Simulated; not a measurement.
# The Ti2COF MXene monolayer under a gate, part 2 of 4

Aim: charge, voltage and capacitance of the Ti2COF MXene monolayer in a field-effect set-up.

Plane-wave DFT, PBE-D3(BJ), built-in PAW.

So far. Step 2 (Relaxing the slab): The lattice constant a goes from 3.100 to 3.007 Å.

**3. Gated layer, added electrons 0, start network**

The slab is cut off from its images along the normal. A charged sheet stands for each gate, the layer takes the opposite charge, and a barrier ahead of the sheet keeps electrons from leaking to it. The uncharged case sets the zero; a dense mesh is needed because few carriers fill a small part of the zone.

The cell differs from the one that the last finished run ended in (c 39.959 → 39.169 Å).

Contents of input.yaml:

```yaml
crystal:
  lattice:
    - [3.0067496033, 0.0, 0.0]
    - [-1.5033748017, 2.6039215393, 0.0]
    - [0.0, 0.0, 39.1687562028]
  atoms:
    - { symbol: F, position: [0.3333333333, 0.6666666667, 0.4404020365] }
    - { symbol: Ti, position: [0.6666666667, 0.3333333333, 0.4725371023] }
    - { symbol: C, position: [0.0, 0.0, 0.5016368026] }
    - { symbol: Ti, position: [0.3333333333, 0.6666666667, 0.535656268] }
    - { symbol: O, position: [0.6666666667, 0.3333333333, 0.5595979635] }
  periodic: [true, true, false]
  symmetry: { detect: true }
kpoints:
  mp_grid: { grid: [54, 54, 1] }
  band_path:
    path: [[0, 0, 0], [0.5, 0, 0], [0.33333333, 0.33333333, 0], [0, 0, 0]]
    npoints: 16
hamiltonian:
  xc: pbe
  dispersion: d3bj
scf:
  occupations: { method: fermi_dirac, width: 0.02585 }
  convergence: { dr2_threshold: 1.0e-10 }
output:
  forces: true
  eigenvalues: true
  dos: { projected: true, e_range: [-3, 3], de: 0.01 }
  write_potential: true
  write_density: true
  volumetric_format: npy
  elf: true
external_charges:
  - { charge: 0, barrier: 10, axis: 3, height: 26.419, sigma: 0.25 }
```

The run is started by

```
> dft run input.yaml --threads 4 --pin off --max-ram 12288MiB --backend cpu --events-out ev --progress --plain --runs-dir out
```

Numbers of over 12 decimals in the logs are rounded to 6 here.

The log of the run:

```text
[...]
Crystal: 5 atoms, lattice volume = 306.666 Å³
Basis set: ecut = 420 eV, 5783 PW (Γ), exchange–correlation on 48×48×540 points (8 copies of the dense FFT grid, shifted against one another)
Bands: 26, of which v1, the nominal top of the filled ones, is band 21 counted from 1 (20 counted from 0)
Symmetry: 6 space group operations
[...]
k-points: 271 of 2916 (time reversal used)
[...]
SCF iter   1: F=—  HF=-6632.430412 eV  |F-HF|=—  |Δ(HF+E_count)|=         —  Δρ=3.35e-3  dr2=4.70e-2  ethr=1.77e-3  ⟨swp⟩=12.5  Hψ=51879  notcnv=0
[...]
SCF iter  10: F=-6632.423441 eV  HF=-6632.423441 eV  |F-HF|=3.50e-10  |Δ(HF+E_count)|=   1.08e-8  Δρ=1.04e-7  dr2=6.74e-11  ethr=1.00e-12  ⟨swp⟩=19.4  Hψ=62469  notcnv=0
SCF 1 converged in 10 iterations: F = -6632.423441 eV  dr2 = 6.74e-11
[...]
NSCF: frozen V_eff on 49 k-points
[...]
SCF converged after 10 iterations
Free energy (F): -6632.423441 eV
[...]
Internal energy: -6632.418408 eV  (E = F + TS)
E sigma→0 (E₀):  -6632.420924 eV
Entropy (-TS):   -0.005032 eV (-1.006 meV/atom)
Fermi energy:    -5.334771 eV
[...]
--- Forces (eV/Å), atoms and charges each counted from 1 ---
  atom   1  F      0.00000000    -0.00000000     0.00714227
  atom   2  Ti    -0.00000000     0.00000000    -0.02333147
  atom   3  C      0.00000000    -0.00000000     0.02065646
  atom   4  Ti    -0.00000000     0.00000000    -0.01830087
  atom   5  O      0.00000000    -0.00000000     0.01380802
  external charge   1     0.00000000     0.00000000     0.00002252
  max |Σ_I F_I| component, the external charges' with the atoms': 3.07e-6 eV/Å
--- Band table (eV; the first three rows and the last of 271) ---
  k-point 0: bands = [... 17 lower, -8.0819, -7.0866, -7.0866, -4.9770, -4.9770, -4.3622, -3.8848, -3.8848, ... 1 higher]
  k-point 1: bands = [... 17 lower, -8.0795, -7.0996, -7.0920, -4.9822, -4.9728, -4.3618, -3.8850, -3.8815, ... 1 higher]
  k-point 2: bands = [... 17 lower, -8.0734, -7.1374, -7.1081, -4.9975, -4.9603, -4.3613, -3.8848, -3.8718, ... 1 higher]
  k-point 270: bands = [... 17 lower, -9.0585, -8.8593, -8.3627, -4.6690, -4.1062, -3.9485, -3.5921, -3.1766, ... 1 higher]
```

It took 1.7 min on 4 threads of Arm Neoverse V1, shared host; peak memory 1.8 GiB.

Numbers from this step:

| Item | Value |
| --- | --- |
| energy at zero smearing | -6632.4209 eV |
| potential beyond the upper barrier and gate, less the barrier, from the Fermi level | 6.109 eV |

Running mean over a fixed 2.8 Å (it still follows the layers) of the planar mean; beyond a gate it holds the 10 eV model barrier. The electron's electrostatic potential energy less the Fermi level by z:

| z (Å) | electron's electrostatic potential energy less the Fermi level (eV) |
| --- | --- |
| 4 | 4.56 |
| 5 | 4.56 |
| 6 | 4.56 |
| 7 | 4.56 |
| 8 | 4.56 |
| 9 | 4.56 |
| 10 | 4.56 |
| 11 | 4.56 |
| 12 | 4.56 |
| 13 | 4.56 |
| 14 | 4.56 |
| 15 | 4.49 |
| 16 | 2.19 |
| 17 | -2.87 |
| 18 | -8.45 |
| 19 | -9.84 |
| 20 | -10.1 |
| 21 | -9.19 |
| 22 | -4.58 |
| 23 | 2.04 |
| 24 | 5.90 |
| 25 | 6.40 |
| 26 | 9.59 |
| 27 | 13.2 |
| 28 | 16.0 |
| 29 | 16.1 |
| 30 | 16.1 |
| 31 | 16.1 |
| 32 | 16.1 |
| 33 | 16.1 |
| 34 | 16.1 |
| 35 | 16.1 |

The density of states has structure finer than the step of the table below, so its rows give means over 0.2 eV, whole bins alone (the curve runs from -3 to 1.99 eV). Peaks (eV: height): -2.73: 6.04, -2.35: 8.46, -0.43: 4.29, 0.97: 7.22, 1.47: 11.7, 1.59: 13.2, 1.90: 7.80.

Table of density of states by energy, zero at the Fermi level; means over each step:

energy (eV), density of states (states/eV a cell) and a bar:
```
     -2.8        3.4 ############
     -2.6        2.9 ##########
     -2.4        4.5 ################
     -2.2        1.7 ######
     -2.0        0.9 ###
     -1.8        0.5 ##
     -1.6        0.0 
     -1.4        0.0 
     -1.2        0.0 
     -1.0        0.0 
     -0.8        0.0 
     -0.6        0.0 
     -0.4        1.9 ######
     -0.2        2.1 #######
      0.0        2.3 ########
      0.2        2.5 ########
      0.4        2.1 #######
      0.6        2.2 #######
      0.8        1.4 #####
      1.0        3.0 ##########
      1.2        2.2 ########
      1.4        4.4 ###############
      1.6        8.7 ##############################
      1.8        6.1 #####################
```

Projected DOS per atom over height of the atomic layer and energy from the Fermi level. Layers: F Ti C Ti O from below.

Ten even steps from '0' (0.00 states/eV) to '9' (3.99 states/eV), each cell a mean:
```
08050
09090
05050
03000
04010
02000
03010
02010
03010
02010
02010
00000
00000
00000
00000
00000
00000
00000
01100
02412
01202
01212
```
Columns: height of the atomic layer (Å) from 17.2 to 21.9 (not evenly spaced); rows upwards: energy from the Fermi level (eV) from -2.98 to 1.97.

Electronic bands along the path, in eV, zero at the Fermi level:

| point | band 17 | band 18 | band 19 | band 20 | band 21 | band 22 | band 23 | band 24 |
| --- | --- | --- | --- | --- | --- | --- | --- | --- |
| Γ | -4.72 | -2.75 | -1.75 | -1.75 | 0.36 | 0.36 | 0.97 | 1.45 |
| halfway | -4.42 | -3.56 | -2.57 | -2.27 | -0.21 | 1.03 | 1.12 | 1.62 |
| M | -4.31 | -3.79 | -3.29 | -2.33 | -0.44 | 1.42 | 1.98 | 2.18 |
| halfway | -4.12 | -4.04 | -3.42 | -2.67 | 0.01 | 1.50 | 1.53 | 2.01 |
| K | -4.72 | -3.72 | -3.52 | -3.03 | 0.67 | 1.23 | 1.39 | 1.74 |
| halfway | -4.41 | -3.68 | -2.74 | -2.54 | 0.18 | 0.43 | 1.59 | 1.83 |
| Γ | -4.72 | -2.75 | -1.75 | -1.75 | 0.36 | 0.36 | 0.97 | 1.45 |

ELF in the ca plane at fractional y = 0.333, with atoms of Ti and O within 0.2 Å of it. It is the smooth field of the valence electrons, not physical close to the nuclei.

Ten even steps from '0' (0.00) to '9' (0.82), each cell a mean:
```
00000000000000011112552354114899741000000000
00000000000000000027556222138889962000000000
00000000000000000037227211149759973100000000
00000000000000000026665222138999962000000000
00000000000000012212442454113788631000000000
00000000000000135641125885221133100000000000
00000000000000246752147885222000000000000000
00000000000000135531124775111244210000000000
```
Columns run along c (16.0 Å, from fractional 0.28 to 0.69 of the cell), rows up along a (3.0 Å). Atoms in or near the plane, at fractional coordinates: Ti at (0.47, 0.67), O at (0.56, 0.67).

Valence density in the ca plane at fractional y = 0.333, with atoms of Ti and O within 0.2 Å of it. It is the smooth field of the valence electrons, not physical close to the nuclei.

Values in e/Å³, 5 rows by 16 columns, each cell a mean:
```
0.0 0.0 0.0 0.1 1.0 2.5 0.3 0.3 1.8 0.4 0.0 0.0 0.0 0.0 0.0 0.0
0.0 0.0 0.0 0.0 2.8 6.8 0.3 0.4 5.1 0.9 0.0 0.0 0.0 0.0 0.0 0.0
0.0 0.0 0.0 0.1 1.0 2.7 0.3 0.3 1.9 0.4 0.0 0.0 0.0 0.0 0.0 0.0
0.0 0.0 0.0 0.2 0.3 0.4 0.5 0.5 0.3 0.1 0.0 0.0 0.0 0.0 0.0 0.0
0.0 0.0 0.0 0.2 0.3 0.3 0.5 0.5 0.3 0.1 0.0 0.0 0.0 0.0 0.0 0.0
```
Columns run along c (16.0 Å, from fractional 0.34 to 0.75 of the cell), rows up along a (3.0 Å). Atoms in or near the plane, at fractional coordinates: Ti at (0.47, 0.67), O at (0.56, 0.67).

Electrostatic potential energy in the ca plane at fractional y = 0.333, with atoms of Ti and O within 0.2 Å of it. With pseudopotentials it is smooth inside the atoms' cores, unlike the true potential.

Ten even steps from '0' (-42 eV) to '9' (1 eV), each cell a mean:
```
99999999999999999999875224688877767999999999
99999999999999999999862000478887201799999999
99999999999999999998851000378887000599999999
99999999999999999999862001488887302799999999
99999999999999999999875334788877778999999999
99999999999999999999887777887655689999999999
99999999999999999999888888877644689999999999
99999999999999999999887767787765789999999999
```
Columns run along c (16.0 Å, from fractional 0.25 to 0.66 of the cell; values clipped at the 3rd and 97th percentile), rows up along a (3.0 Å). Atoms in or near the plane, at fractional coordinates: Ti at (0.47, 0.67), O at (0.56, 0.67).

There is no gap.

**4. Gated layer, added electrons 0.5×10¹³ per cm²**

input.yaml, as its differences from that of step 3:

```diff
@@ -13,2 +13,3 @@
   symmetry: { detect: true }
+total_charge: -0.003915
 kpoints:
@@ -27,3 +28,2 @@
   eigenvalues: true
-  dos: { projected: true, e_range: [-3, 3], de: 0.01 }
   write_potential: true
@@ -31,4 +31,4 @@
   volumetric_format: npy
-  elf: true
 external_charges:
   - { charge: 0, barrier: 10, axis: 3, height: 26.419, sigma: 0.25 }
+  - { charge: 0.003915, axis: 3, height: 27.919, sigma: 0.5 }
```

The log of the run:

```text
[...]
Crystal: 5 atoms, lattice volume = 306.666 Å³
Basis set: ecut = 420 eV, 5783 PW (Γ), exchange–correlation on 48×48×540 points (8 copies of the dense FFT grid, shifted against one another)
Bands: 26, of which v1, the nominal top of the filled ones, is band 21 counted from 1 (20 counted from 0)
Symmetry: 6 space group operations
[...]
k-points: 271 of 2916 (time reversal used)
[...]
SCF iter   1: F=—  HF=-6638.812472 eV  |F-HF|=—  |Δ(HF+E_count)|=         —  Δρ=8.03e-2  dr2=2.88e1  ethr=3.10e-3  ⟨swp⟩=12.5  Hψ=54700  notcnv=0
[...]
SCF iter  13: F=-6632.446438 eV  HF=-6632.446438 eV  |F-HF|=8.29e-10  |Δ(HF+E_count)|=   1.07e-8  Δρ=1.09e-7  dr2=2.72e-11  ethr=1.00e-12  ⟨swp⟩=22.3  Hψ=76115  notcnv=0
SCF 1 converged in 13 iterations: F = -6632.446438 eV  dr2 = 2.72e-11
[...]
SCF converged after 13 iterations
Free energy (F): -6632.446438 eV
[...]
Internal energy: -6632.441412 eV  (E = F + TS)
E sigma→0 (E₀):  -6632.443925 eV
Entropy (-TS):   -0.005026 eV (-1.005 meV/atom)
Fermi energy:    -5.087547 eV
[...]
--- Forces (eV/Å), atoms and charges each counted from 1 ---
  atom   1  F      0.00000000    -0.00000000     0.00632700
  atom   2  Ti    -0.00000000     0.00000000    -0.01915754
  atom   3  C      0.00000000    -0.00000000     0.02682344
  atom   4  Ti    -0.00000000     0.00000000    -0.05765969
  atom   5  O      0.00000000     0.00000000     0.04381937
  external charge   1     0.00000000     0.00000000     0.00002497
  external charge   2     0.00000000     0.00000000    -0.00017698
  max |Σ_I F_I| component, the external charges' with the atoms': 5.73e-7 eV/Å
--- Band table (eV; the first three rows and the last of 271) ---
  k-point 0: bands = [... 17 lower, -7.8409, -6.8402, -6.8402, -4.7306, -4.7306, -4.1191, -3.6392, -3.6392, ... 1 higher]
  k-point 1: bands = [... 17 lower, -7.8385, -6.8532, -6.8457, -4.7359, -4.7265, -4.1186, -3.6394, -3.6359, ... 1 higher]
  k-point 2: bands = [... 17 lower, -7.8323, -6.8912, -6.8617, -4.7511, -4.7140, -4.1180, -3.6393, -3.6262, ... 1 higher]
  k-point 270: bands = [... 17 lower, -8.8206, -8.6126, -8.1259, -4.4222, -3.8595, -3.7005, -3.3476, -2.9313, ... 1 higher]
```

The job ended after 2 min (4 threads; peak memory 1.8 GiB).

This step gave:

```
energy at zero smearing                                                             : -6632.4439 eV
potential beyond the upper barrier and gate, less the barrier, from the Fermi level : 5.614 eV
```

Electronic bands along the path, in eV, zero at the Fermi level:

| point | band 17 | band 18 | band 19 | band 20 | band 21 | band 22 | band 23 | band 24 |
| --- | --- | --- | --- | --- | --- | --- | --- | --- |
| Γ | -4.73 | -2.75 | -1.75 | -1.75 | 0.36 | 0.36 | 0.97 | 1.45 |
| halfway | -4.43 | -3.57 | -2.58 | -2.27 | -0.21 | 1.03 | 1.12 | 1.61 |
| M | -4.32 | -3.80 | -3.29 | -2.33 | -0.44 | 1.41 | 1.98 | 2.18 |
| halfway | -4.13 | -4.04 | -3.43 | -2.67 | 0.01 | 1.49 | 1.53 | 2.01 |
| K | -4.73 | -3.73 | -3.53 | -3.04 | 0.67 | 1.23 | 1.39 | 1.74 |
| halfway | -4.42 | -3.68 | -2.74 | -2.54 | 0.18 | 0.43 | 1.59 | 1.83 |
| Γ | -4.73 | -2.75 | -1.75 | -1.75 | 0.36 | 0.36 | 0.97 | 1.45 |

Force by atom:

| atom | x (eV/Å) | y (eV/Å) | z (eV/Å) | size |
| --- | --- | --- | --- | --- |
| F1 | 0.0000 | 0.0000 | 0.0063 | 0.0063 |
| Ti2 | 0.0000 | 0.0000 | -0.0192 | 0.0192 |
| C3 | 0.0000 | 0.0000 | 0.0268 | 0.0268 |
| Ti4 | 0.0000 | 0.0000 | -0.0577 | 0.0577 |
| O5 | 0.0000 | 0.0000 | 0.0438 | 0.0438 |

Against the uncharged case this takes +0.50 V.

**5. Gated layer, added electrons -0.5×10¹³ per cm²**

input.yaml, as its differences from that of step 4:

```diff
@@ -13,3 +13,3 @@
   symmetry: { detect: true }
-total_charge: -0.003915
+total_charge: 0.003915
 kpoints:
@@ -33,2 +33,2 @@
   - { charge: 0, barrier: 10, axis: 3, height: 26.419, sigma: 0.25 }
-  - { charge: 0.003915, axis: 3, height: 27.919, sigma: 0.5 }
+  - { charge: -0.003915, axis: 3, height: 27.919, sigma: 0.5 }
```

The log of the run:

```text
[...]
Crystal: 5 atoms, lattice volume = 306.666 Å³
Basis set: ecut = 420 eV, 5783 PW (Γ), exchange–correlation on 48×48×540 points (8 copies of the dense FFT grid, shifted against one another)
Bands: 26, of which v1, the nominal top of the filled ones, is band 20 counted from 1 (19 counted from 0)
Symmetry: 6 space group operations
[...]
k-points: 271 of 2916 (time reversal used)
[...]
--- Band table (eV; the first three rows and the last of 271) ---
  k-point 0: bands = [... 16 lower, -10.2919, -8.3231, -7.3332, -7.3332, -5.2236, -5.2236, -4.6056, -4.1306, ... 2 higher]
  k-point 1: bands = [... 16 lower, -10.2897, -8.3208, -7.3462, -7.3387, -5.2288, -5.2194, -4.6052, -4.1308, ... 2 higher]
  k-point 2: bands = [... 16 lower, -10.2827, -8.3149, -7.3838, -7.3547, -5.2440, -5.2070, -4.6049, -4.1306, ... 2 higher]
  k-point 270: bands = [... 16 lower, -10.3009, -9.2966, -9.1061, -8.5997, -4.9161, -4.3532, -4.1967, -3.8368, ... 2 higher]
[key lines of the parts left out:]
SCF converged after 13 iterations
Free energy (F): -6632.398602 eV
Fermi energy:    -5.582240 eV
```

It took 2 min on 4 threads; peak memory 1.8 GiB; 8 min of CPU time.

Electronic bands along the path, in eV, zero at the Fermi level:

| point | band 17 | band 18 | band 19 | band 20 | band 21 | band 22 | band 23 | band 24 |
| --- | --- | --- | --- | --- | --- | --- | --- | --- |
| Γ | -4.71 | -2.74 | -1.75 | -1.75 | 0.36 | 0.36 | 0.98 | 1.45 |
| halfway | -4.42 | -3.56 | -2.56 | -2.27 | -0.20 | 1.03 | 1.12 | 1.62 |
| M | -4.30 | -3.78 | -3.29 | -2.33 | -0.43 | 1.42 | 1.98 | 2.18 |
| halfway | -4.11 | -4.03 | -3.42 | -2.66 | 0.01 | 1.50 | 1.53 | 2.01 |
| K | -4.72 | -3.71 | -3.52 | -3.02 | 0.67 | 1.23 | 1.39 | 1.75 |
| halfway | -4.40 | -3.67 | -2.74 | -2.53 | 0.18 | 0.43 | 1.59 | 1.83 |
| Γ | -4.71 | -2.74 | -1.75 | -1.75 | 0.36 | 0.36 | 0.98 | 1.45 |

Against the uncharged case this takes -0.50 V.

**6. Gated layer, added electrons 2×10¹³ per cm²**

input.yaml, as its differences from that of step 5:

```diff
@@ -13,3 +13,3 @@
   symmetry: { detect: true }
-total_charge: 0.003915
+total_charge: -0.015659
 kpoints:
@@ -33,2 +33,2 @@
   - { charge: 0, barrier: 10, axis: 3, height: 26.419, sigma: 0.25 }
-  - { charge: -0.003915, axis: 3, height: 27.919, sigma: 0.5 }
+  - { charge: 0.015659, axis: 3, height: 27.919, sigma: 0.5 }
```

The log of the run:

```text
[...]
Crystal: 5 atoms, lattice volume = 306.666 Å³
Basis set: ecut = 420 eV, 5783 PW (Γ), exchange–correlation on 48×48×540 points (8 copies of the dense FFT grid, shifted against one another)
Bands: 26, of which v1, the nominal top of the filled ones, is band 21 counted from 1 (20 counted from 0)
Symmetry: 6 space group operations
[...]
k-points: 271 of 2916 (time reversal used)
[...]
--- Band table (eV; the first three rows and the last of 271) ---
  k-point 0: bands = [... 17 lower, -7.1196, -6.1026, -6.1026, -3.9932, -3.9932, -3.3918, -2.9039, -2.9039, ... 1 higher]
  k-point 1: bands = [... 17 lower, -7.1170, -6.1158, -6.1080, -3.9984, -3.9890, -3.3911, -2.9041, -2.9006, ... 1 higher]
  k-point 2: bands = [... 17 lower, -7.1103, -6.1542, -6.1241, -4.0137, -3.9764, -3.3901, -2.9041, -2.8908, ... 1 higher]
  k-point 270: bands = [... 17 lower, -8.1084, -7.8743, -7.4168, -3.6833, -3.1212, -2.9583, -2.6156, -2.1969, ... 1 higher]
[key lines of the parts left out:]
SCF converged after 13 iterations
Free energy (F): -6632.504401 eV
Fermi energy:    -4.347443 eV
```

It took 2 min on 4 threads; peak memory 1.8 GiB; 7.8 min of CPU time.

Against the uncharged case this takes +1.98 V.

**7. Gated layer, added electrons -2×10¹³ per cm²**

input.yaml, as its differences from that of step 6:

```diff
@@ -13,3 +13,3 @@
   symmetry: { detect: true }
-total_charge: -0.015659
+total_charge: 0.015659
 kpoints:
@@ -33,2 +33,2 @@
   - { charge: 0, barrier: 10, axis: 3, height: 26.419, sigma: 0.25 }
-  - { charge: 0.015659, axis: 3, height: 27.919, sigma: 0.5 }
+  - { charge: -0.015659, axis: 3, height: 27.919, sigma: 0.5 }
```

The log of the run:

```text
[...]
Crystal: 5 atoms, lattice volume = 306.666 Å³
Basis set: ecut = 420 eV, 5783 PW (Γ), exchange–correlation on 48×48×540 points (8 copies of the dense FFT grid, shifted against one another)
Bands: 26, of which v1, the nominal top of the filled ones, is band 20 counted from 1 (19 counted from 0)
Symmetry: 6 space group operations
[...]
k-points: 271 of 2916 (time reversal used)
[...]
--- Band table (eV; the first three rows and the last of 271) ---
  k-point 0: bands = [... 16 lower, -11.0123, -9.0481, -8.0745, -8.0745, -5.9647, -5.9647, -5.3374, -4.8692, ... 2 higher]
  k-point 1: bands = [... 16 lower, -11.0100, -9.0459, -8.0873, -8.0799, -5.9699, -5.9606, -5.3371, -4.8694, ... 2 higher]
  k-point 2: bands = [... 16 lower, -11.0030, -9.0404, -8.1244, -8.0959, -5.9851, -5.9482, -5.3372, -4.8692, ... 2 higher]
  k-point 270: bands = [... 16 lower, -11.0301, -10.0118, -9.8480, -9.3119, -5.6587, -5.0954, -4.9426, -4.5720, ... 2 higher]
[key lines of the parts left out:]
SCF converged after 13 iterations
Free energy (F): -6632.313033 eV
Fermi energy:    -6.325922 eV
```

Wall time 2 min (4 threads); peak memory 1.8 GiB.

The electronic bands at the labelled points (eV, zero at the Fermi level):

| point | band 17 | band 18 | band 19 | band 20 | band 21 | band 22 | band 23 | band 24 |
| --- | --- | --- | --- | --- | --- | --- | --- | --- |
| Γ | -4.69 | -2.72 | -1.75 | -1.75 | 0.36 | 0.36 | 0.99 | 1.46 |
| halfway | -4.39 | -3.55 | -2.55 | -2.26 | -0.20 | 1.03 | 1.12 | 1.63 |
| M | -4.27 | -3.74 | -3.29 | -2.32 | -0.42 | 1.43 | 1.98 | 2.18 |
| halfway | -4.08 | -4.02 | -3.41 | -2.64 | 0.02 | 1.50 | 1.54 | 2.01 |
| K | -4.70 | -3.69 | -3.52 | -2.99 | 0.67 | 1.23 | 1.38 | 1.75 |
| halfway | -4.38 | -3.66 | -2.73 | -2.52 | 0.19 | 0.44 | 1.59 | 1.83 |
| Γ | -4.69 | -2.72 | -1.75 | -1.75 | 0.36 | 0.36 | 0.99 | 1.46 |

Against the uncharged case this takes -1.99 V.

[end of part 2 of 4]

[Logs are printed without paths, hosts, clocks, repeated set-up lines and the standing remarks that a program may print on its own settings, such as how far it seeks lower states.]

[Hosts, paths, dates, database ids (printed as entryN), source tags and the programs' standing remarks are cut or masked in the printed files.]

[Maps of the electrostatic potential energy from the program leave out the sawtooth potential of an applied field or a dipole correction, so their vacuum need not be flat; planar profiles and work functions include it.]
